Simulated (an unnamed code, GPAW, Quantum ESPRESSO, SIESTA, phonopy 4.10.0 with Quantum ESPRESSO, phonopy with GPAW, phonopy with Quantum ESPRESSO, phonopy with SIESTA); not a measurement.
# LiCaCl3 (Pm-3m): frozen phonons in the unit cell

Aim: the zone-centre modes of LiCaCl3 (Pm-3m) from the forces on displaced atoms, in more than one program.

Program: Quantum ESPRESSO 7.5. Level of theory: DFT LDA, plane waves, GBRV ultrasoft pseudopotentials (first level). Results are calculated unless marked as measured.

The structure was built from a prototype and need not be the compound's stable phase.

**1. Starting point**

Symmetry: Pm-3m, No. 221, cubic system. Conventional cell: a = 5.508 Å, b = 5.508 Å, c = 5.508 Å, α = 90.00°, β = 90.00°, γ = 90.00°. Nearest to Li lie 12 Cl at 3.89 Å. Nearest to Ca lie 6 Cl at 2.75 Å. Cl has 2 Ca at 2.75 Å nearest. Farther neighbours and most contacts between anions are not listed.

**2. A first look**

A cheap run with smearing and empty bands tells whether the crystal has a gap, which sets the smearing width and the k meshes later on.

This step: DFT LDA, scalar-relativistic, plane waves, PAW; PAW set soft_1 (unnamed code).

The input, input.yaml:

```yaml
crystal:
  lattice:
    - [5.5076, 0.0, 0.0]
    - [0.0, 5.5076, 0.0]
    - [0.0, 0.0, 5.5076]
  atoms:
    - { symbol: Li, position: [0.0, 0.0, 0.0] }
    - { symbol: Ca, position: [0.5, 0.5, 0.5] }
    - { symbol: Cl, position: [0.5, 0.5, 0.0] }
    - { symbol: Cl, position: [0.5, 0.0, 0.5] }
    - { symbol: Cl, position: [0.0, 0.5, 0.5] }
kpoints:
  mp_grid: { grid: [4, 4, 4] }
hamiltonian:
  xc: lda
  pseudopotentials: { kind: paw, paw: { folder: soft_1 }, xc_functional: pbe }
scf:
  occupations: { method: gaussian, width: 0.1 }
output:
  forces: true
  stress: true
  eigenvalues: true
```

Run with:

```bash
> dft run input.yaml --threads 4 --pin off --max-ram 9216MiB --backend cpu --events-out ev --progress --plain --runs-dir out
```

Numbers of over 12 decimals in the logs are rounded to 6 here.

The program printed:

```text
Engine: dft, aarch64-unknown-linux-gnu
Pseudopotentials: kind: paw
Pseudopotential: Li, paw, valence charge 3, recommended cutoff 420 eV (normal), soft_1/Li.paw
Pseudopotential: Ca, paw, valence charge 10, recommended cutoff 420 eV (normal), soft_1/Ca.paw
Pseudopotential: Cl, paw, valence charge 7, recommended cutoff 420 eV (normal), soft_1/Cl.paw
Functional definition: SPW92
  exchange = slater_x
  correlation = pw_c
Crystal: 5 atoms, lattice volume = 167.066 Å³
Basis set: ecut = 420 eV, 3239 PW (Γ)
Bands: 22, of which v1, the nominal top of the filled ones, is band 17 counted from 1 (16 counted from 0)
Symmetry: 48 space group operations
Space group: Pm-3m (ITA 221), of the structure as read, at distance tolerance 5.5e-5 Å
k-points: 10 of 64
Non-local potential: Li, projectors of the file, l = 0: 3, l = 1: 2, l = 2: 1
Non-local potential: Ca, projectors of the file, l = 0: 3, l = 1: 2, l = 2: 2
[...]
Σ components = -5115.417837   (vs F -5115.417837, Δ=0.00e0)
--- Forces (eV/Å), atoms counted from 1 ---
  atom   1  Li    -0.00000000     0.00000000     0.00000000
  atom   2  Ca     0.00000000     0.00000000     0.00000000
  atom   3  Cl     0.00000000    -0.00000000     0.00000000
  atom   4  Cl     0.00000000    -0.00000000     0.00000000
  atom   5  Cl     0.00000000     0.00000000     0.00000000
  max |Σ_I F_I| component: 2.13e-29 eV/Å
--- Stress (GPa, compression-positive) ---
       -3.734246      -0.000000       0.000000
        0.000000      -3.734246       0.000000
        0.000000      -0.000000      -3.734246
  P = ⅓ Tr σ = -3.7342 GPa (-37.342 kbar)
--- Band table (eV; the first three rows and the last of 10) ---
  k-point 0: bands = [... 13 lower, -0.9080, -0.7569, -0.7569, -0.7569, 3.0376, 4.9819, 4.9819, 4.9819]
  k-point 1: bands = [... 13 lower, -1.0375, -0.9621, -0.7962, -0.7962, 3.5336, 5.0210, 5.3512, 5.3512]
  k-point 2: bands = [... 13 lower, -1.2352, -1.0146, -0.8010, -0.8010, 4.4636, 4.7719, 5.0617, 5.7337]
  k-point 9: bands = [... 13 lower, -1.7759, -0.4421, -0.4421, -0.4421, 4.1138, 6.5864, 6.5864, 6.5864]
[key lines of the parts left out:]
SCF converged after 9 iterations
Free energy (F): -5115.417837 eV
Fermi energy:    1.300208 eV
```

The job ended after 1.5 s (4 threads of Arm Neoverse N1, shared host; peak memory 0.38 GiB; 5.1 s of CPU time).

Worked out from the results:

```
pressure          : -3.734 GPa
gap on the k-mesh : 3.480 eV
volume per atom   : 33.41 Å³
```

A gap of 3.5 eV opens on this mesh, so the crystal is taken as an insulator; the start stands at -3.7 GPa.

**3. Relaxing the cell, Quantum ESPRESSO LDA**

A level has its own equilibrium cell, which is sought here; levels that aren't relaxed below take the first one's cell. Plane waves with GBRV ultrasoft potentials: the basis doesn't move with the atoms and converges with the cutoff.

This step: DFT LDA, plane waves, GBRV ultrasoft pseudopotentials (Quantum ESPRESSO 7.5).

The input, relax.py:

```python
import os
import numpy as np
from ase.io import read, write
from ase.calculators.espresso import Espresso, EspressoProfile
from ase.constraints import FixSymmetry
from ase.optimize import BFGS
from ase.filters import FrechetCellFilter

def calculator(label):
    return Espresso(profile=EspressoProfile(command='mpirun -n 4 pw.x -nk 4', pseudo_dir=os.path.abspath('pseudo')), directory=label,
                    pseudopotentials={'Li': 'Li.upf', 'Ca': 'Ca.upf', 'Cl': 'Cl.upf'}, kpts=(4, 4, 4),
                    input_data=dict(ecutwfc=61.0, ecutrho=366.0, occupations='smearing', smearing='gaussian', degauss=0.002, conv_thr=1e-10,
                                    mixing_beta=0.7, electron_maxstep=200, tprnfor=True, tstress=True, disk_io='none'))

atoms = read('POSCAR')
atoms.set_constraint(FixSymmetry(atoms, symprec=1e-3))
atoms.calc = calculator('relax')
opt = BFGS(FrechetCellFilter(atoms), trajectory='relax.traj')
if not opt.run(fmax=0.002, steps=80):
    raise RuntimeError('relaxation not converged')
print('cell', atoms.cell.cellpar().round(4), 'volume per atom', round(atoms.get_volume() / len(atoms), 4))
```

The input, POSCAR:

```
Li Ca Cl
 1.0000000000000000
     5.5076000000000001    0.0000000000000000    0.0000000000000000
     0.0000000000000000    5.5076000000000001    0.0000000000000000
     0.0000000000000000    0.0000000000000000    5.5076000000000001
 Li  Ca  Cl 
   1   1   3
Direct
  0.0000000000000000  0.0000000000000000  0.0000000000000000
  0.5000000000000000  0.5000000000000000  0.5000000000000000
  0.5000000000000000  0.5000000000000000  0.0000000000000000
  0.5000000000000000  0.0000000000000000  0.5000000000000000
  0.0000000000000000  0.5000000000000000  0.5000000000000000
```

Run with:

```bash
> python relax.py
```

The program printed:

```text
[clock times left out]
Step          Energy          fmax
BFGS:    0    -2581.355871        0.781443
BFGS:    1    -2581.381538        0.759009
BFGS:    2    -2581.699233        0.278305
BFGS:    3    -2581.735189        0.077381
BFGS:    4    -2581.737978        0.005401
BFGS:    5    -2581.737988        0.000102
cell [ 5.1833  5.1833  5.1833 90.     90.     90.    ] volume per atom 27.852
```

Hardware: 4 MPI ranks.

Relaxation path:

```
step  energy less that of the first step (eV)  volume (Å³)
   1                                   0.0000       167.07
   2                                  -0.0257       165.95
   3                                  -0.3434       147.18
   4                                  -0.3793       137.31
   5                                  -0.3821       139.40
   6                                  -0.3821       139.26
```

```
conventional cell, symmetrised  before  after   change
                         a (Å)   5.508  5.183   -5.9 %
                         b (Å)   5.508  5.183   -5.9 %
                         c (Å)   5.508  5.183   -5.9 %
              volume (Å³/atom)   33.41  27.85  -16.6 %
```

The relaxed structure:

```
CELL_PARAMETERS angstrom
5.18333 0.00000 0.00000
0.00000 5.18333 0.00000
0.00000 0.00000 5.18333
ATOMIC_POSITIONS crystal
Li 0.00000 0.00000 0.00000
Ca 0.50000 0.50000 0.50000
Cl 0.50000 0.50000 0.00000
Cl 0.50000 0.00000 0.50000
Cl 0.00000 0.50000 0.50000
```

Worked out from the results:

| Item | Value |
| --- | --- |
| volume per atom | 27.85 Å³ |

The cutoff is raised for this step, since the stress converges more slowly than the forces and a low one would shrink the cell.

**4. Forces on displaced atoms, Quantum ESPRESSO LDA (own cell)**

At the zone centre all cells move alike, so single atoms of the unit cell are moved, by 0.01 Å along the few directions that symmetry leaves unlike.

The input, forces.py:

```python
import os
import numpy as np
from ase.io import read, write
from ase.calculators.espresso import Espresso, EspressoProfile
from glob import glob

def calculator(label):
    return Espresso(profile=EspressoProfile(command='mpirun -n 4 pw.x -nk 4', pseudo_dir=os.path.abspath('pseudo')), directory=label,
                    pseudopotentials={'Li': 'Li.upf', 'Ca': 'Ca.upf', 'Cl': 'Cl.upf'}, kpts=(4, 4, 4),
                    input_data=dict(ecutwfc=45.0, ecutrho=270.0, occupations='smearing', smearing='gaussian', degauss=0.002, conv_thr=1e-10,
                                    mixing_beta=0.7, electron_maxstep=200, tprnfor=True, tstress=False, disk_io='none'))

forces = []
for name in sorted(glob('POSCAR-*')):
    atoms = read(name, format='vasp')
    atoms.calc = calculator(name.replace('POSCAR', 'disp'))
    forces.append(atoms.get_forces())
    print(name, 'energy', round(atoms.get_potential_energy(), 6), 'eV  largest force', round(float(abs(forces[-1]).max()), 5), 'eV/A', flush=True)
np.save('forces.npy', np.array(forces))
```

The input, POSCAR:

```
Li Ca Cl
 1.0000000000000000
     5.1833293999999981    0.0000000000000000    0.0000000000000000
     0.0000000000000000    5.1833293999999981    0.0000000000000000
     0.0000000000000000    0.0000000000000000    5.1833293999999981
 Li  Ca  Cl 
   1   1   3
Direct
  0.0000000000000000  0.0000000000000000  0.0000000000000000
  0.5000000000000000  0.5000000000000000  0.5000000000000000
  0.5000000000000000  0.5000000000000000  0.0000000000000000
  0.5000000000000000  0.0000000000000000  0.5000000000000000
  0.0000000000000000  0.5000000000000000  0.5000000000000000
```

The input, displace.py:

```python
import phonopy
from phonopy.interface.calculator import read_crystal_structure, write_supercells_with_displacements

cell, info = read_crystal_structure('POSCAR', interface_mode='vasp')
ph = phonopy.Phonopy(cell, supercell_matrix=[1, 1, 1], primitive_matrix='P')
ph.generate_displacements(distance=0.01)
write_supercells_with_displacements('vasp', ph.supercell, ph.supercells_with_displacements)
ph.save('phonopy_disp.yaml')
print(len(ph.supercells_with_displacements), 'displaced supercells of', len(ph.supercell), 'atoms')
```

Run with:

```bash
> python displace.py
> python forces.py
```

The program printed:

```text
POSCAR-001 energy -2581.73326 eV  largest force 0.00751 eV/A
POSCAR-002 energy -2581.732928 eV  largest force 0.06888 eV/A
POSCAR-003 energy -2581.73303 eV  largest force 0.06115 eV/A
```

Hardware: 4 MPI ranks.

The largest force components lie between 0.0075 and 0.069 eV/Å. The forces are taken at 45 Ry, well under the cutoff of the relaxation, so they carry a larger basis error.

**5. Force constants by phonopy, Quantum ESPRESSO LDA (own cell)**

Forces over shifts give the constants, symmetry fills in the rest, and the drift of the forces is removed so that the acoustic modes vanish at Γ.

The input, phonons.py:

```python
import numpy as np
import phonopy

ph = phonopy.load('phonopy_disp.yaml', produce_fc=False, is_nac=False)
f = np.load('forces.npy')
ph.forces = f - f.mean(axis=1, keepdims=True)
ph.produce_force_constants()
ph.symmetrize_force_constants()
ph.run_qpoints([[0, 0, 0]])
print('THz', np.round(ph.qpoints.frequencies[0], 3))
ph.set_irreps([0, 0, 0], degeneracy_tolerance=0.05)
ph.show_irreps()
```

Run with:

```bash
> python phonons.py
```

The program printed:

```text
THz [-5.53  -5.53  -5.53  -1.459 -1.459 -1.459 -0.    -0.    -0.     3.034
  3.034  3.034  9.821  9.821  9.821]

-------------------------------
  Irreducible representations
-------------------------------
q-point: [0. 0. 0.]
Point group: m-3m
Point group at q-point: m-3m

Original rotation matrices:

     1         2         3         4         5         6
 --------  --------  --------  --------  --------  --------
  1  0  0  -1  0  0   0 -1  0   0  1  0  -1  0  0   1  0  0
  0  1  0   0 -1  0   1  0  0  -1  0  0   0 -1  0   0  1  0
  0  0  1   0  0 -1   0  0  1   0  0 -1   0  0  1   0  0 -1

     7         8         9        10        11        12
 --------  --------  --------  --------  --------  --------
  0  1  0   0 -1  0   1  0  0  -1  0  0   0 -1  0   0  1  0
 -1  0  0   1  0  0   0 -1  0   0  1  0  -1  0  0   1  0  0
  0  0  1   0  0 -1   0  0 -1   0  0  1   0  0 -1   0  0  1

    13        14        15        16        17        18
 --------  --------  --------  --------  --------  --------
 -1  0  0   1  0  0   0  1  0   0 -1  0   0  0  1   0  0 -1
  0  1  0   0 -1  0   1  0  0  -1  0  0   1  0  0  -1  0  0
  0  0 -1   0  0  1   0  0 -1   0  0  1   0  1  0   0 -1  0

    19        20        21        22        23        24
 --------  --------  --------  --------  --------  --------
  0  0  1   0  0 -1   0  0  1   0  0 -1   0  0  1   0  0 -1
  0 -1  0   0  1  0  -1  0  0   1  0  0   0  1  0   0 -1  0
  1  0  0  -1  0  0   0 -1  0   0  1  0  -1  0  0   1  0  0

    25        26        27        28        29        30
 --------  --------  --------  --------  --------  --------
  0  0 -1   0  0  1   0  0 -1   0  0  1   0  0 -1   0  0  1
  1  0  0  -1  0  0   0 -1  0   0  1  0  -1  0  0   1  0  0
  0 -1  0   0  1  0  -1  0  0   1  0  0   0  1  0   0 -1  0

    31        32        33        34        35        36
 --------  --------  --------  --------  --------  --------
  0  0 -1   0  0  1   0  1  0   0 -1  0   1  0  0  -1  0  0
[...]
37        38        39        40        41        42
 --------  --------  --------  --------  --------  --------
[...]
43        44        45        46        47        48
 --------  --------  --------  --------  --------  --------
[...]
Transformation matrix:

 1.000  0.000  0.000
 0.000  1.000  0.000
 0.000  0.000  1.000

Rotation matrices after transformation matrix:

     E         i        C4        S4       C4^2       sgh
 --------  --------  --------  --------  --------  --------
[...]
C4        S4       C4^2       sgh       C2        sgd
 --------  --------  --------  --------  --------  --------
[...]
C4^2       sgh       C2        sgd       C3        S6
 --------  --------  --------  --------  --------  --------
[...]
C2        sgd       C3        S6        C4        S4
 --------  --------  --------  --------  --------  --------
[...]
C3        S6        C2        sgd       C3        S6
 --------  --------  --------  --------  --------  --------
[...]
C4        S4        C3        S6        C4        S4
 --------  --------  --------  --------  --------  --------
[...]
0  1  0   0 -1  0   0  0  1   0  0 -1   0  0  1   0  0 -1
  1  0  0  -1  0  0   1  0  0  -1  0  0   0 -1  0   0  1  0

    C3        S6        C2        sgd       C3        S6
 --------  --------  --------  --------  --------  --------
  0 -1  0   0  1  0  -1  0  0   1  0  0   0 -1  0   0  1  0
  0  0  1   0  0 -1   0  0  1   0  0 -1   0  0 -1   0  0  1
 -1  0  0   1  0  0   0  1  0   0 -1  0   1  0  0  -1  0  0

    C2        sgd       C3        S6        C4        S4
 --------  --------  --------  --------  --------  --------
 -1  0  0   1  0  0   0  1  0   0 -1  0   1  0  0  -1  0  0
  0  0 -1   0  0  1   0  0 -1   0  0  1   0  0 -1   0  0  1
  0 -1  0   0  1  0  -1  0  0   1  0  0   0  1  0   0 -1  0

Character table:

  1 (  -5.530): T1u
    ( 3,   0.0) ( 3, 180.0) ( 1,   0.0) ( 1, 180.0) ( 1, 180.0) ( 1,   0.0)
    ( 1,   0.0) ( 1, 180.0) ( 1, 180.0) ( 1,   0.0) ( 1, 180.0) ( 1,   0.0)
    ( 1, 180.0) ( 1,   0.0) ( 1, 180.0) ( 1,   0.0) ( 0,   0.0) ( 0,   0.0)
    ( 1, 180.0) ( 1,   0.0) ( 0,   0.0) ( 0,   0.0) ( 1,   0.0) ( 1, 180.0)
    ( 0,   0.0) ( 0,   0.0) ( 1, 180.0) ( 1,   0.0) ( 0,   0.0) ( 0,   0.0)
    ( 1,   0.0) ( 1, 180.0) ( 0,   0.0) ( 0,   0.0) ( 1,   0.0) ( 1, 180.0)
    ( 0,   0.0) ( 0,   0.0) ( 1, 180.0) ( 1,   0.0) ( 0,   0.0) ( 0,   0.0)
    ( 1, 180.0) ( 1,   0.0) ( 0,   0.0) ( 0,   0.0) ( 1,   0.0) ( 1, 180.0)

  4 (  -1.459): T2u
    ( 3,   0.0) ( 3, 180.0) ( 1, 180.0) ( 1,   0.0) ( 1, 180.0) ( 1,   0.0)
    ( 1, 180.0) ( 1,   0.0) ( 1, 180.0) ( 1,   0.0) ( 1,   0.0) ( 1, 180.0)
    ( 1, 180.0) ( 1,   0.0) ( 1,   0.0) ( 1, 180.0) ( 0,   0.0) ( 0,   0.0)
    ( 1,   0.0) ( 1, 180.0) ( 0,   0.0) ( 0,   0.0) ( 1, 180.0) ( 1,   0.0)
    ( 0,   0.0) ( 0,   0.0) ( 1,   0.0) ( 1, 180.0) ( 0,   0.0) ( 0,   0.0)
    ( 1, 180.0) ( 1,   0.0) ( 0,   0.0) ( 0,   0.0) ( 1, 180.0) ( 1,   0.0)
    ( 0,   0.0) ( 0,   0.0) ( 1,   0.0) ( 1, 180.0) ( 0,   0.0) ( 0,   0.0)
    ( 1,   0.0) ( 1, 180.0) ( 0,   0.0) ( 0,   0.0) ( 1, 180.0) ( 1,   0.0)

  7 (   0.000): T1u
[...]
10 (   3.034): T1u
[...]
13 (   9.821): T1u
    ( 3,   0.0) ( 3, 180.0) ( 1,   0.0) ( 1, 180.0) ( 1, 180.0) ( 1,   0.0)
    ( 1,   0.0) ( 1, 180.0) ( 1, 180.0) ( 1,   0.0) ( 1, 180.0) ( 1,   0.0)
    ( 1, 180.0) ( 1,   0.0) ( 1, 180.0) ( 1,   0.0) ( 0,   0.0) ( 0,   0.0)
    ( 1, 180.0) ( 1,   0.0) ( 0,   0.0) ( 0,   0.0) ( 1,   0.0) ( 1, 180.0)
    ( 0,   0.0) ( 0,   0.0) ( 1, 180.0) ( 1,   0.0) ( 0,   0.0) ( 0,   0.0)
    ( 1,   0.0) ( 1, 180.0) ( 0,   0.0) ( 0,   0.0) ( 1,   0.0) ( 1, 180.0)
    ( 0,   0.0) ( 0,   0.0) ( 1, 180.0) ( 1,   0.0) ( 0,   0.0) ( 0,   0.0)
    ( 1, 180.0) ( 1,   0.0) ( 0,   0.0) ( 0,   0.0) ( 1,   0.0) ( 1, 180.0)
```

Worked out from the results:

* highest optical zone-centre mode (no LO-TO term): 327.6 cm⁻¹
* lowest optical zone-centre mode: -184.5 cm⁻¹

No LO-TO term; unit eigenvectors of the mass-weighted matrix. Modes at Γ, with each element's share of the kinetic energy (negative means imaginary):

```
mode  frequency (cm⁻¹)  symmetry  Li %  Ca %  Cl %
   1            -184.5       T1u    89     0    11
   2            -184.5       T1u    89     0    11
   3            -184.5       T1u    89     0    11
   4             -48.7       T2u     0     0   100
   5             -48.7       T2u     0     0   100
   6             -48.7       T2u     0     0   100
   7               0.0       T1u     5    26    69
   8               0.0       T1u     5    26    69
   9               0.0       T1u     5    26    69
  10             101.2       T1u     7    35    59
  11             101.2       T1u     7    35    59
  12             101.2       T1u     7    35    59
  13             327.6       T1u     0    39    61
  14             327.6       T1u     0    39    61
  15             327.6       T1u     0    39    61
```

Displacements in mode 3 (-184.5 cm⁻¹), the largest set to 1:
```
Li1  1.00  0.01 -0.02
Ca2  0.02  0.00  0.00
Cl3 -0.11  0.00  0.00
Cl4 -0.11  0.00  0.00
Cl5  0.01  0.00  0.00
```

Displacements in mode 11 (101.2 cm⁻¹), the largest set to 1:
```
Li1 -1.00 -0.03 -0.07
Ca2  0.93  0.03  0.06
Cl3 -0.78 -0.03  0.05
Cl4 -0.78  0.02 -0.05
Cl5  0.69 -0.03 -0.05
```

The lowest optical mode at Γ is imaginary, 184i cm⁻¹.

**6. Relaxing the cell, GPAW LDA**

A level has its own equilibrium cell, which is sought here; levels that aren't relaxed below take the first one's cell. Plane waves don't move with the atoms and converge with the cutoff; the PAW setups add fixed atomic parts.

This step: DFT LDA, scalar-relativistic, plane waves, GPAW PAW setups (GPAW 26.7.0).

The input, relax.py:

```python
import os
import numpy as np
from ase.io import read, write
from gpaw import GPAW, PW, FermiDirac
from ase.constraints import FixSymmetry
from ase.optimize import BFGS
from ase.filters import FrechetCellFilter

def calculator(label):
    return GPAW(mode=PW(850), xc='LDA', kpts={'size': (4, 4, 4), 'gamma': True}, occupations=FermiDirac(0.01),
                convergence={'forces': 1e-4, 'density': 1e-7}, maxiter=200, txt=label + '.txt')

atoms = read('POSCAR')
atoms.set_constraint(FixSymmetry(atoms, symprec=1e-3))
atoms.calc = calculator('relax')
opt = BFGS(FrechetCellFilter(atoms), trajectory='relax.traj')
if not opt.run(fmax=0.002, steps=80):
    raise RuntimeError('relaxation not converged')
print('cell', atoms.cell.cellpar().round(4), 'volume per atom', round(atoms.get_volume() / len(atoms), 4))
```

POSCAR is that of step 4.

Run with:

```bash
> mpirun -n 4 gpaw python relax.py
```

The program printed:

```text
[clock times left out]
Step          Energy          fmax
BFGS:    0      -20.518531        0.031546
BFGS:    1      -20.518573        0.030066
BFGS:    2      -20.519073        0.000218
cell [ 5.1933  5.1933  5.1933 90.     90.     90.    ] volume per atom 28.013
cell [ 5.1933  5.1933  5.1933 90.     90.     90.    ] volume per atom 28.013
cell [ 5.1933  5.1933  5.1933 90.     90.     90.    ] volume per atom 28.013
cell [ 5.1933  5.1933  5.1933 90.     90.     90.    ] volume per atom 28.013
```

Relaxation path:

```
step  energy less that of the first step (eV)  volume (Å³)
   1                                   0.0000       139.26
   2                                   0.0000       139.30
   3                                  -0.0005       140.06
```

```
conventional cell, symmetrised  before  after  change
                         a (Å)   5.183  5.193  +0.2 %
                         b (Å)   5.183  5.193  +0.2 %
                         c (Å)   5.183  5.193  +0.2 %
              volume (Å³/atom)   27.85  28.01  +0.6 %
```

Final coordinates:

```cif
data_structure
_symmetry_space_group_name_H-M 'P 1'
_symmetry_Int_Tables_number 1
_cell_length_a 5.1933
_cell_length_b 5.1933
_cell_length_c 5.1933
_cell_angle_alpha 90.000
_cell_angle_beta 90.000
_cell_angle_gamma 90.000
_cell_volume 140.06
loop_
_atom_site_label
_atom_site_type_symbol
_atom_site_fract_x
_atom_site_fract_y
_atom_site_fract_z
_atom_site_occupancy
Li1 Li 0.00000 0.00000 0.00000 1
Ca2 Ca 0.50000 0.50000 0.50000 1
Cl3 Cl 0.50000 0.50000 0.00000 1
Cl4 Cl 0.50000 0.00000 0.50000 1
Cl5 Cl 0.00000 0.50000 0.50000 1
```

Worked out from the results:

```yaml
volume_per_atom: 28.01 Å³
```

Its volume is 0.6 % above that of the first level. The cutoff is raised for this step, since the stress converges more slowly than the forces and a low one would shrink the cell.

(Continued in part 2 of 3.)

[Host names and launcher messages were left out of these logs when they were recorded.]

[Logs are printed without paths, hosts, clocks, repeated set-up lines and the standing remarks that a program may print on its own settings, such as how far it seeks lower states.]

[Hosts, paths, dates, database ids (printed as entryN), source tags and the programs' standing remarks are cut or masked in the printed files.]
